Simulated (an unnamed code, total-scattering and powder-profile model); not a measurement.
## NaHCl2: G(r) from the structure

Space group R-3m (no. 166), a = 4.3329 Å, c = 17.7739 Å.

| site | atom | x | y | z |
| --- | --- | --- | --- | --- |
| 6c | Cl | 2/3 | 1/3 | 0.9211 |
| 3a | Na | 0 | 0 | 0 |
| 3b | H | 2/3 | 1/3 | 5/6 |

The structure is made up (other elements in a known structure type) and was relaxed with DFT (PBE) in that symmetry; it need not be stable.

G(r) = 4πr[ρ(r) − ρ₀] is calculated in real space: each pair gives a Gaussian of variance (Ui + Uj)(1 − δ₂/r² + Qbroad²r²) and weight bi bj/⟨b⟩², damped by exp(−(Qdamp r)²/2) and cut at Qmax. Settings: X-ray weights (bi = Z) (H as D), Uiso Cl 0.0063, Na 0.0072, H 0.0091 Å², Qmax 20 Å⁻¹, Qdamp 0.04 Å⁻¹, Qbroad 0.01 Å⁻¹, δ₂ 1 Å², r up to 10.0 Å.

Predict G(r) up to 10 Å.

| maximum (Å) | G (Å⁻²) | heaviest pairs near it |
| --- | --- | --- |
| 2.87 | 3.7 | Cl–Na 2.868 Å, 3 per Cl on average |
| 3.76 | 1.2 | Cl–Cl 3.757 Å, 3 per Cl on average |

Weights bi bj/⟨b⟩² an atom pair: Cl–Cl 2.19, Cl–Na 1.41, Cl–H 0.13, Na–Na 0.91, Na–H 0.08, H–H 0.01.

Further pairs under 3.3 Å, not among the heaviest above: Cl–H 1.561 Å, 1 per Cl; Cl–Cl 3.121 Å, 1 per Cl.

Maxima of clear prominence from the shortest distance on, r in Å (G in Å⁻²): 2.87 (3.7), 3.76 (1.2), 4.33 (4.1), 5.25 (5.1), 5.73 (-0.8), 6.44 (1.0), 6.76 (2.9), 7.21 (0.1), 8.06 (1.7), 8.88 (2.7).

Partial contributions at the maxima (each with its share of the baseline):

| r (Å) | Cl-Cl | Cl-Na | Cl-H | Na-Na | Na-H | H-H |
| --- | --- | --- | --- | --- | --- | --- |
| 2.85 | -0.8 | 4.7 | 0.0 | -0.1 | 0.0 | 0.0 |
| 3.75 | 2.0 | -0.7 | -0.1 | -0.1 | 0.1 | 0.0 |
| 4.35 | 4.0 | -0.8 | 0.0 | 0.9 | 0.0 | 0.0 |
| 5.25 | 1.7 | 3.7 | 0.0 | -0.2 | 0.0 | 0.0 |
| 5.75 | 0.4 | -1.1 | -0.1 | -0.2 | 0.1 | 0.0 |
| 6.45 | 1.7 | -1.1 | -0.1 | 0.5 | 0.0 | 0.0 |
| 6.75 | -1.8 | 4.9 | 0.0 | -0.2 | 0.0 | 0.0 |
| 7.20 | 1.1 | -0.8 | -0.1 | -0.2 | 0.2 | 0.0 |
| 8.05 | -0.1 | 1.9 | 0.1 | -0.2 | 0.0 | 0.0 |
| 8.90 | 3.0 | -1.2 | 0.2 | 0.8 | 0.0 | 0.0 |

The run (unnamed code, cell relaxation, PBE, NaHCl2, 4 atoms, k-mesh 8×8×8, cutoff 420 eV) took 4.8 s on 4 threads of Intel Xeon Platinum 8488C (Sapphire Rapids), shared host.

[A formula made up here can match a known compound.]
